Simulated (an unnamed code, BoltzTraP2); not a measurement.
# LaAs (invented, zincblende type): deformation potentials from strained cells

Aim: how do the band edges of LaAs (invented, zincblende type) move and split under small strains? The cell was relaxed beforehand at this level; its volume lies 28.0 % under that of the starting entry.

Program: the unnamed code. Level of theory: DFT PBE, scalar-relativistic, plane waves, PAW. Results are calculated unless marked as measured.

## (1) The starting structure

Symmetry: F-43m, No. 216, cubic system. Conventional cell: a = 6.809 Å, b = 6.809 Å, c = 6.809 Å, α = 90.00°, β = 90.00°, γ = 90.00°. La has 4 As at 2.95 Å nearest. Nearest to As lie 4 La at 2.95 Å. Farther neighbours are not listed.

## (2) Tight relaxation

The runs that follow take small differences, which need a base closer to rest than an ordinary relaxation gives.

The input, input.yaml:

```yaml
crystal:
  lattice:
    - [0.0, 3.4044323186, 3.4044323186]
    - [3.4044323186, 0.0, 3.4044323186]
    - [3.4044323186, 3.4044323186, 0.0]
  atoms:
    - { symbol: La, position: [0.0, 0.0, 0.0] }
    - { symbol: As, position: [0.75, 0.75, 0.75] }
kpoints:
  mp_grid: { grid: [8, 8, 8] }
hamiltonian:
  xc: pbe
scf:
  occupations: { method: fixed }
output:
  forces: true
  stress: true
  eigenvalues: true
relax:
  adjacent_minimum: "off"
  f_tol: 0.001
  max_steps: 60
  cell: { stress_tol: 0.01 }
```

Launch:

```sh
dft run input.yaml --threads 2 --pin off --max-ram 5120MiB --backend cpu --events-out ev --progress --plain --runs-dir out
```

Numbers of over 12 decimals in the logs are rounded to 6 here.

The program printed:

```text
Engine: dft, x86_64-unknown-linux-gnu
Pseudopotentials: kind: paw
Pseudopotential: La, paw, valence charge 11, recommended cutoff 420 eV (normal), La.paw
Pseudopotential: As, paw, valence charge 15, recommended cutoff 420 eV (normal), As.paw
Functional definition: PBE
  parameter kappa = 0.804
  parameter beta = 0.066725
  exchange = pbe_x(kappa = kappa, mu = beta*pi^2/3)
[...]
--- Relaxed structure (1 steps of the walk, 1 accepted, 1 SCFs on fresh bases) ---
  F+E_penalty+E_count = -11108.39341756 eV   max|allowed force component| = 3.007e-17 eV/Å   (the final SCF, on the basis selected at the relaxed cell)
  cell:  # Å, volume = 78.9158 Å³
    - [0.0, 3.4044323186, 3.4044323186]
    - [3.4044323186, 0.0, 3.4044323186]
    - [3.4044323186, 3.4044323186, 0.0]
  atoms:
    - { symbol: La, position: [0.0, 0.0, 0.0] }
    - { symbol: As, position: [0.75, 0.75, 0.75] }
[key lines of the parts left out:]
SCF converged after 6 iterations
Free energy (F): -11108.393418 eV
Fermi energy:    6.133824 eV
P = ⅓ Tr σ = -0.0090 GPa (-0.090 kbar)
```

Wall time 5 s (2 threads of Intel Xeon Platinum 8488C (Sapphire Rapids), shared host); peak memory 0.46 GiB.

Little changed from the start: no atom moved by 0.005 Å and no cell edge by 0.1 %.

This step gave:

| Quantity | Value |
| --- | --- |
| free energy | -11108.3934 eV |
| pressure | -0.009011 GPa |
| energy per atom | -5554.1967 eV |
| volume per atom | 39.46 Å³ |
| VBM k | 0.25, -0.5, -0.25 |
| CBM k | 0.25, -0.5, -0.25 |
| gap on the ground-state mesh | 1.447 eV |
| direct gap on the ground-state mesh | 1.447 eV |

## (3) Effective masses

Central differences along 13 directions give the curvature at each extremum. Two step lengths are used, which the caption names.

input.yaml, the sections that differ from step 2:

```yaml
scf:
  occupations: { method: gaussian, width: 0.01 }
  n_extra_bands: 8
output:
  eigenvalues: true
  eigenstates:
    kpoints:
      - [0.25, -0.5, -0.25]
      - [0.25, -0.495665342, -0.245665342]
      - [0.254334658, -0.5, -0.245665342]
      - [0.254334658, -0.495665342, -0.25]
      - [0.253065066, -0.496934934, -0.243869868]
      - [0.246934934, -0.496934934, -0.25]
      - [0.253065066, -0.493869868, -0.246934934]
      - [0.246934934, -0.5, -0.246934934]
      [... 204 more points cut here ...]
checkpoint:
  read: start.run
  write: ck
  compress: false
  write_wavefunctions: false
  write_every: 100000
# crystal, kpoints, hamiltonian: as in step 2
# relax: removed
```

The program printed:

```text
Warning: checkpoint.read: basis.xc_grid differs: saved 2, current 1 (points along each axis for each point of the dense box; where the key is left out runs that use forces, runs that use the stress, dielectric runs by a finite field, finite-displacement phonons, runs of phonons.displacement_patterns under a GGA or a meta-GGA, phonons by method: dfpt, dielectric runs by the response, runs on support functions, runs on [...]
[...]
--- Band table (eV; the first three rows and the last of 29) ---
  k-point 0: bands = [... 9 lower, -2.8711, 4.9854, 4.9854, 4.9854, 7.6716, 8.6745, 8.6745, 8.6745, ... 4 higher]
  k-point 1: bands = [... 9 lower, -2.7950, 4.8622, 5.0476, 5.0476, 7.9470, 8.6378, 8.6378, 8.6641, ... 4 higher]
  k-point 2: bands = [... 9 lower, -2.6194, 4.7511, 5.1889, 5.1889, 8.2940, 8.5609, 8.5609, 8.6462, ... 4 higher]
  k-point 28: bands = [... 9 lower, -2.2228, 5.0170, 5.1609, 6.1338, 7.5807, 8.5253, 8.5996, 8.6721, ... 4 higher]
[key lines of the parts left out:]
SCF converged after 2 iterations
Free energy (F): -11108.393433 eV
Fermi energy:    6.857258 eV
```

The job ended after 13 s (2 threads; peak memory 0.49 GiB).

This step gave:

```yaml
gap: 1.447 eV
least_direct_gap_at_the_extrema: 1.447 eV
```

Principal masses from central differences at 0.008 and 0.03 1/Å; none where several bands meet, where no mass tensor could be fitted or where the gap at the point is too small for a parabola. Band extrema:

| band | point | k1 | k2 | k3 | valleys in the zone | degeneracy | E - E_VBM (eV) | direct gap there (eV) | m1 (m_e) | m2 (m_e) | m3 (m_e) | DOS mass of one valley (m_e) | conductivity mass (m_e) | non-parabolicity (1/eV) |
| --- | --- | --- | --- | --- | --- | --- | --- | --- | --- | --- | --- | --- | --- | --- |
| conduction | W | 0.25 | -0.5 | -0.25 | 6 | 1 | 1.447 | 1.447 | 1.02 | 1.02 | 4.58 | 1.69 | 1.38 | - |
| conduction | (0.02,-0.59,-0.38) | 0.0228 | 0.4052 | -0.3824 | 24 | 1 | 1.464 | 1.647 | 0.543 | 0.902 | 28.9 | 2.42 | 1 | - |
| conduction | Γ-X 0.80 | 0 | 0.4011 | 0.4011 | 6 | 1 | 1.491 | 1.662 | 1.1 | 1.1 | 1.34 | 1.17 | 1.17 | - |
| valence | W | 0.25 | -0.5 | -0.25 | 6 | 1 | 0 | 1.447 | 0.7 | 0.7 | 17 | 2.03 | 1.03 | - |

The refined gap is 1.447 eV, within a few meV of the value on the ground-state mesh. Spin–orbit coupling is left out, and with these heavy atoms it can move the edges and change the masses.

## (4) Strained cell: uniform, +0.5 %

Uniform scaling of the cell gives the volume potentials and the stiffness against it.

The cell differs from the one that the last finished run ended in (a 4.815 → 4.839 Å, b 4.815 → 4.839 Å, c 4.815 → 4.839 Å).

The input, input.yaml:

```yaml
crystal:
  lattice:
    - [0.0, 3.4214544802, 3.4214544802]
    - [3.4214544802, 0.0, 3.4214544802]
    - [3.4214544802, 3.4214544802, 0.0]
  atoms:
    - { symbol: La, position: [0.0, 0.0, 0.0] }
    - { symbol: As, position: [0.75, 0.75, 0.75] }
kpoints:
  mp_grid: { grid: [6, 6, 6] }
hamiltonian:
  xc: pbe
scf:
  occupations: { method: gaussian, width: 0.01 }
  n_extra_bands: 6
output:
  forces: true
  stress: true
  eigenvalues: true
  eigenstates:
    kpoints:
      - [-0.25, 0.5, 0.25]
      - [0.5, -0.25, 0.25]
      - [-0.25, 0.25, 0.5]
      - [-0.022762614, -0.405156006, 0.382393392]
      - [-0.405156006, -0.022762614, 0.382393392]
      - [-0.022762614, 0.382393392, -0.405156006]
      - [-0.405156006, 0.382393392, -0.022762614]
      - [0.382393392, -0.022762614, -0.405156006]
      - [0.382393392, -0.405156006, -0.022762614]
      - [0.0, 0.401050904, 0.401050904]
      - [0.401050904, 0.0, 0.401050904]
      - [0.401050904, 0.401050904, 0.0]
      - [-0.25, 0.5, 0.25]
      - [0.5, -0.25, 0.25]
      - [-0.25, 0.25, 0.5]
  write_potential: true
  volumetric_format: npy
```

The program printed:

```text
[...]
Crystal: 2 atoms, lattice volume = 80.105 Å³
Basis set: ecut = 420 eV, 1471 PW (Γ), exchange–correlation on 72×72×72 points (8 copies of the dense FFT grid, shifted against one another)
Bands: 19, of which v1, the nominal top of the filled ones, is band 13 counted from 1 (12 counted from 0)
Symmetry: 24 space group operations
[...]
k-points: 16 of 216 (time reversal used)
[...]
k-point 0: bands = [... 9 lower, -2.9878, 4.8685, 4.8685, 4.8685, 7.5115, 8.4843, 8.4843, 8.4843, ... 2 higher]
  k-point 1: bands = [... 9 lower, -2.8648, 4.6880, 4.9710, 4.9710, 7.9208, 8.4306, 8.4306, 8.4685, ... 2 higher]
  k-point 2: bands = [... 9 lower, -2.6350, 4.6734, 5.1544, 5.1544, 8.1977, 8.3712, 8.3712, 8.4412, ... 2 higher]
  k-point 15: bands = [... 9 lower, -2.3680, 4.5437, 5.4328, 5.9790, 7.4591, 8.3449, 8.4145, 8.4886, ... 2 higher]
[key lines of the parts left out:]
SCF converged after 6 iterations
Free energy (F): -11108.391229 eV
Fermi energy:    6.719085 eV
P = ⅓ Tr σ = -0.6174 GPa (-6.174 kbar)
```

The job ended after 3.5 s (2 threads; peak memory 0.43 GiB; 6.2 s of CPU time).

From the run's Fermi level; bands 1 to 13 are filled. Levels at the listed points:

| k1 | k2 | k3 | band 11 (eV) | band 12 (eV) | band 13 (eV) | band 14 (eV) | band 15 (eV) | band 16 (eV) |
| --- | --- | --- | --- | --- | --- | --- | --- | --- |
| -0.25 | 0.5 | 0.25 | -1.824 | -1.69 | -0.7351 | 0.7223 | 1.629 | 1.693 |
| 0.5 | -0.25 | 0.25 | -1.824 | -1.69 | -0.7351 | 0.7223 | 1.629 | 1.693 |
| -0.25 | 0.25 | 0.5 | -1.824 | -1.69 | -0.7351 | 0.7223 | 1.629 | 1.693 |
| -0.0228 | -0.4052 | 0.3824 | -2.257 | -1.053 | -0.9129 | 0.7396 | 1.657 | 1.683 |
| -0.4052 | -0.0228 | 0.3824 | -2.257 | -1.053 | -0.9129 | 0.7396 | 1.657 | 1.683 |
| -0.0228 | 0.3824 | -0.4052 | -2.257 | -1.053 | -0.9129 | 0.7396 | 1.657 | 1.683 |
| -0.4052 | 0.3824 | -0.0228 | -2.257 | -1.053 | -0.9129 | 0.7396 | 1.657 | 1.683 |
| 0.3824 | -0.0228 | -0.4052 | -2.257 | -1.053 | -0.9129 | 0.7396 | 1.657 | 1.683 |
| 0.3824 | -0.4052 | -0.0228 | -2.257 | -1.053 | -0.9129 | 0.7396 | 1.657 | 1.683 |
| 0 | 0.4011 | 0.4011 | -2.533 | -0.9018 | -0.9018 | 0.7663 | 1.65 | 1.718 |
| 0.4011 | 0 | 0.4011 | -2.533 | -0.9018 | -0.9018 | 0.7663 | 1.65 | 1.718 |
| 0.4011 | 0.4011 | 0 | -2.533 | -0.9018 | -0.9018 | 0.7663 | 1.65 | 1.718 |
| -0.25 | 0.5 | 0.25 | -1.824 | -1.69 | -0.7351 | 0.7223 | 1.629 | 1.693 |
| 0.5 | -0.25 | 0.25 | -1.824 | -1.69 | -0.7351 | 0.7223 | 1.629 | 1.693 |
| -0.25 | 0.25 | 0.5 | -1.824 | -1.69 | -0.7351 | 0.7223 | 1.629 | 1.693 |

The pressure is -0.62 GPa.

The run ends at a pressure of -0.62 GPa.

## (5) Strained cell: uniform, -0.5 %

The opposite sign, so that central differences cancel the even orders.

The cell differs from the one that the last finished run ended in (a 4.839 → 4.791 Å, b 4.839 → 4.791 Å, c 4.839 → 4.791 Å).

Edit input.yaml of step 4 so:

```diff
@@ -2,5 +2,5 @@
   lattice:
-    - [0.0, 3.4214544802, 3.4214544802]
-    - [3.4214544802, 0.0, 3.4214544802]
-    - [3.4214544802, 3.4214544802, 0.0]
+    - [0.0, 3.387410157, 3.387410157]
+    - [3.387410157, 0.0, 3.387410157]
+    - [3.387410157, 3.387410157, 0.0]
   atoms:
```

The program printed:

```text
[...]
Crystal: 2 atoms, lattice volume = 77.738 Å³
Basis set: ecut = 420 eV, 1471 PW (Γ), exchange–correlation on 72×72×72 points (8 copies of the dense FFT grid, shifted against one another)
Bands: 19, of which v1, the nominal top of the filled ones, is band 13 counted from 1 (12 counted from 0)
Symmetry: 24 space group operations
[...]
k-points: 16 of 216 (time reversal used)
[...]
k-point 0: bands = [... 9 lower, -2.7526, 5.1041, 5.1041, 5.1041, 7.8336, 8.8676, 8.8676, 8.8676, ... 2 higher]
  k-point 1: bands = [... 9 lower, -2.6178, 4.9258, 5.2119, 5.2119, 8.2590, 8.7906, 8.7906, 8.8500, ... 2 higher]
  k-point 2: bands = [... 9 lower, -2.3682, 4.9293, 5.4037, 5.4037, 8.5511, 8.7281, 8.7281, 8.8212, ... 2 higher]
  k-point 15: bands = [... 9 lower, -2.0773, 4.7799, 5.7118, 6.2818, 7.7414, 8.7034, 8.7926, 8.8733, ... 2 higher]
[key lines of the parts left out:]
SCF converged after 6 iterations
Free energy (F): -11108.391332 eV
Fermi energy:    7.011625 eV
P = ⅓ Tr σ = 0.6335 GPa (6.335 kbar)
```

Elapsed: 3 s, on 2 threads; peak memory 0.41 GiB; 4.4 s of CPU time.

From the run's Fermi level; bands 1 to 13 are filled. Levels at the listed points:

| k1 | k2 | k3 | band 11 (eV) | band 12 (eV) | band 13 (eV) | band 14 (eV) | band 15 (eV) | band 16 (eV) |
| --- | --- | --- | --- | --- | --- | --- | --- | --- |
| -0.25 | 0.5 | 0.25 | -1.871 | -1.716 | -0.7251 | 0.7105 | 1.693 | 1.778 |
| 0.5 | -0.25 | 0.25 | -1.871 | -1.716 | -0.7251 | 0.7105 | 1.693 | 1.778 |
| -0.25 | 0.25 | 0.5 | -1.871 | -1.716 | -0.7251 | 0.7105 | 1.693 | 1.778 |
| -0.0228 | -0.4052 | 0.3824 | -2.317 | -1.052 | -0.9129 | 0.7267 | 1.734 | 1.764 |
| -0.4052 | -0.0228 | 0.3824 | -2.317 | -1.052 | -0.9129 | 0.7267 | 1.734 | 1.764 |
| -0.0228 | 0.3824 | -0.4052 | -2.317 | -1.052 | -0.9129 | 0.7267 | 1.734 | 1.764 |
| -0.4052 | 0.3824 | -0.0228 | -2.317 | -1.052 | -0.9129 | 0.7267 | 1.734 | 1.764 |
| 0.3824 | -0.0228 | -0.4052 | -2.317 | -1.052 | -0.9129 | 0.7267 | 1.734 | 1.764 |
| 0.3824 | -0.4052 | -0.0228 | -2.317 | -1.052 | -0.9129 | 0.7267 | 1.734 | 1.764 |
| 0 | 0.4011 | 0.4011 | -2.604 | -0.9009 | -0.9009 | 0.755 | 1.728 | 1.806 |
| 0.4011 | 0 | 0.4011 | -2.604 | -0.9009 | -0.9009 | 0.755 | 1.728 | 1.806 |
| 0.4011 | 0.4011 | 0 | -2.604 | -0.9009 | -0.9009 | 0.755 | 1.728 | 1.806 |
| -0.25 | 0.5 | 0.25 | -1.871 | -1.716 | -0.7251 | 0.7105 | 1.693 | 1.778 |
| 0.5 | -0.25 | 0.25 | -1.871 | -1.716 | -0.7251 | 0.7105 | 1.693 | 1.778 |
| -0.25 | 0.25 | 0.5 | -1.871 | -1.716 | -0.7251 | 0.7105 | 1.693 | 1.778 |

The pressure is 0.63 GPa.

The run ends at a pressure of 0.63 GPa.

## (6) Strained cell: along z, +0.5 %

A stretch along z lowers the symmetry: it can split degenerate edges and shift valleys on the z axis against those on x and y.

The cell differs from the one that the last finished run ended in (a 4.791 → 4.827 Å, b 4.791 → 4.827 Å, c 4.791 → 4.815 Å).

Edit input.yaml of step 5 so:

```diff
@@ -2,5 +2,5 @@
   lattice:
-    - [0.0, 3.387410157, 3.387410157]
-    - [3.387410157, 0.0, 3.387410157]
-    - [3.387410157, 3.387410157, 0.0]
+    - [0.0, 3.4044323186, 3.4214544802]
+    - [3.4044323186, 0.0, 3.4214544802]
+    - [3.4044323186, 3.4044323186, 0.0]
   atoms:
```

The program printed:

```text
[...]
Crystal: 2 atoms, lattice volume = 79.310 Å³
Basis set: ecut = 420 eV, 1471 PW (Γ), exchange–correlation on 72×72×72 points (8 copies of the dense FFT grid, shifted against one another)
Bands: 19, of which v1, the nominal top of the filled ones, is band 13 counted from 1 (12 counted from 0)
Symmetry: 8 space group operations
[...]
k-points: 30 of 216 (time reversal used)
[...]
k-point 0: bands = [... 9 lower, -2.9104, 4.9418, 4.9484, 4.9484, 7.6178, 8.6089, 8.6118, 8.6118, ... 2 higher]
  k-point 1: bands = [... 9 lower, -2.7836, 4.7663, 5.0475, 5.0535, 8.0325, 8.5459, 8.5540, 8.5945, ... 2 higher]
  k-point 2: bands = [... 9 lower, -2.5473, 4.7575, 5.2311, 5.2419, 8.3145, 8.4866, 8.4923, 8.5666, ... 2 higher]
  k-point 29: bands = [... 9 lower, -2.2737, 4.2425, 6.0688, 6.0688, 7.5994, 8.4531, 8.5579, 8.6346, ... 2 higher]
[key lines of the parts left out:]
SCF converged after 6 iterations
Free energy (F): -11108.393293 eV
Fermi energy:    6.814474 eV
P = ⅓ Tr σ = -0.2182 GPa (-2.182 kbar)
```

Run time: 4.5 s. Hardware: 2 threads; peak memory 0.45 GiB; 7.5 s of CPU time.

From the run's Fermi level; bands 1 to 13 are filled. Levels at the listed points:

| k1 | k2 | k3 | band 11 (eV) | band 12 (eV) | band 13 (eV) | band 14 (eV) | band 15 (eV) | band 16 (eV) |
| --- | --- | --- | --- | --- | --- | --- | --- | --- |
| -0.25 | 0.5 | 0.25 | -1.839 | -1.696 | -0.7267 | 0.7164 | 1.649 | 1.722 |
| 0.5 | -0.25 | 0.25 | -1.839 | -1.696 | -0.7267 | 0.7164 | 1.649 | 1.722 |
| -0.25 | 0.25 | 0.5 | -1.836 | -1.703 | -0.7399 | 0.7257 | 1.657 | 1.722 |
| -0.0228 | -0.4052 | 0.3824 | -2.274 | -1.054 | -0.9124 | 0.7386 | 1.685 | 1.71 |
| -0.4052 | -0.0228 | 0.3824 | -2.274 | -1.054 | -0.9124 | 0.7386 | 1.685 | 1.71 |
| -0.0228 | 0.3824 | -0.4052 | -2.275 | -1.052 | -0.9168 | 0.7394 | 1.685 | 1.71 |
| -0.4052 | 0.3824 | -0.0228 | -2.278 | -1.049 | -0.9073 | 0.7315 | 1.681 | 1.712 |
| 0.3824 | -0.0228 | -0.4052 | -2.275 | -1.052 | -0.9168 | 0.7394 | 1.685 | 1.71 |
| 0.3824 | -0.4052 | -0.0228 | -2.278 | -1.049 | -0.9073 | 0.7315 | 1.681 | 1.712 |
| 0 | 0.4011 | 0.4011 | -2.554 | -0.9105 | -0.8957 | 0.7682 | 1.679 | 1.747 |
| 0.4011 | 0 | 0.4011 | -2.554 | -0.9105 | -0.8957 | 0.7682 | 1.679 | 1.747 |
| 0.4011 | 0.4011 | 0 | -2.558 | -0.896 | -0.896 | 0.7545 | 1.674 | 1.75 |
| -0.25 | 0.5 | 0.25 | -1.839 | -1.696 | -0.7267 | 0.7164 | 1.649 | 1.722 |
| 0.5 | -0.25 | 0.25 | -1.839 | -1.696 | -0.7267 | 0.7164 | 1.649 | 1.722 |
| -0.25 | 0.25 | 0.5 | -1.836 | -1.703 | -0.7399 | 0.7257 | 1.657 | 1.722 |

At this level the gap is 1.46 eV on the k-mesh of the self-consistent run, which can miss the band edges.

## (7) Strained cell: along z, -0.5 %

The same strain reversed: the difference of the two runs gives the linear term.

The cell differs from the one that the last finished run ended in (a 4.827 → 4.803 Å, b 4.827 → 4.803 Å, γ 59.8 → 60.2°).

Edit input.yaml of step 6 so:

```diff
@@ -2,4 +2,4 @@
   lattice:
-    - [0.0, 3.4044323186, 3.4214544802]
-    - [3.4044323186, 0.0, 3.4214544802]
+    - [0.0, 3.4044323186, 3.387410157]
+    - [3.4044323186, 0.0, 3.387410157]
     - [3.4044323186, 3.4044323186, 0.0]
```

The program printed:

```text
[...]
Crystal: 2 atoms, lattice volume = 78.521 Å³
Basis set: ecut = 420 eV, 1471 PW (Γ), exchange–correlation on 72×72×72 points (8 copies of the dense FFT grid, shifted against one another)
Bands: 19, of which v1, the nominal top of the filled ones, is band 13 counted from 1 (12 counted from 0)
Symmetry: 8 space group operations
[...]
k-points: 30 of 216 (time reversal used)
[...]
k-point 0: bands = [... 9 lower, -2.8320, 5.0226, 5.0226, 5.0291, 7.7252, 8.7376, 8.7376, 8.7407, ... 2 higher]
  k-point 1: bands = [... 9 lower, -2.7013, 4.8455, 5.1277, 5.1338, 8.1452, 8.6656, 8.6743, 8.7217, ... 2 higher]
  k-point 2: bands = [... 9 lower, -2.4584, 4.8427, 5.3142, 5.3251, 8.4323, 8.6055, 8.6114, 8.6933, ... 2 higher]
  k-point 29: bands = [... 9 lower, -2.1830, 4.3222, 6.1606, 6.1606, 7.7151, 8.5818, 8.6819, 8.7643, ... 2 higher]
[key lines of the parts left out:]
SCF converged after 6 iterations
Free energy (F): -11108.393353 eV
Fermi energy:    6.914006 eV
P = ⅓ Tr σ = 0.1985 GPa (1.985 kbar)
```

Run time: 4.6 s. Hardware: 2 threads; peak memory 0.44 GiB.

From the run's Fermi level; bands 1 to 13 are filled. Levels at the listed points:

| k1 | k2 | k3 | band 11 (eV) | band 12 (eV) | band 13 (eV) | band 14 (eV) | band 15 (eV) | band 16 (eV) |
| --- | --- | --- | --- | --- | --- | --- | --- | --- |
| -0.25 | 0.5 | 0.25 | -1.855 | -1.711 | -0.7342 | 0.7167 | 1.674 | 1.749 |
| 0.5 | -0.25 | 0.25 | -1.855 | -1.711 | -0.7342 | 0.7167 | 1.674 | 1.749 |
| -0.25 | 0.25 | 0.5 | -1.858 | -1.704 | -0.721 | 0.7072 | 1.665 | 1.749 |
| -0.0228 | -0.4052 | 0.3824 | -2.299 | -1.051 | -0.914 | 0.728 | 1.706 | 1.737 |
| -0.4052 | -0.0228 | 0.3824 | -2.299 | -1.051 | -0.914 | 0.728 | 1.706 | 1.737 |
| -0.0228 | 0.3824 | -0.4052 | -2.299 | -1.053 | -0.9097 | 0.7273 | 1.706 | 1.736 |
| -0.4052 | 0.3824 | -0.0228 | -2.295 | -1.056 | -0.919 | 0.7351 | 1.71 | 1.734 |
| 0.3824 | -0.0228 | -0.4052 | -2.299 | -1.053 | -0.9097 | 0.7273 | 1.706 | 1.736 |
| 0.3824 | -0.4052 | -0.0228 | -2.295 | -1.056 | -0.919 | 0.7351 | 1.71 | 1.734 |
| 0 | 0.4011 | 0.4011 | -2.582 | -0.9077 | -0.8926 | 0.7532 | 1.699 | 1.777 |
| 0.4011 | 0 | 0.4011 | -2.582 | -0.9077 | -0.8926 | 0.7532 | 1.699 | 1.777 |
| 0.4011 | 0.4011 | 0 | -2.579 | -0.9071 | -0.9071 | 0.7672 | 1.704 | 1.774 |
| -0.25 | 0.5 | 0.25 | -1.855 | -1.711 | -0.7342 | 0.7167 | 1.674 | 1.749 |
| 0.5 | -0.25 | 0.25 | -1.855 | -1.711 | -0.7342 | 0.7167 | 1.674 | 1.749 |
| -0.25 | 0.25 | 0.5 | -1.858 | -1.704 | -0.721 | 0.7072 | 1.665 | 1.749 |

The run ends at a pressure of 0.20 GPa.

(Continued in part 2 of 2.)

[Launcher and loader lines and one remark on files are left out of these logs.]

[Logs are printed without paths, hosts, clocks, repeated set-up lines and the standing remarks that a program may print on its own settings, such as how far it seeks lower states.]

[Hosts, paths, dates, database ids (printed as entryN), source tags and the programs' standing remarks are cut or masked in the printed files.]
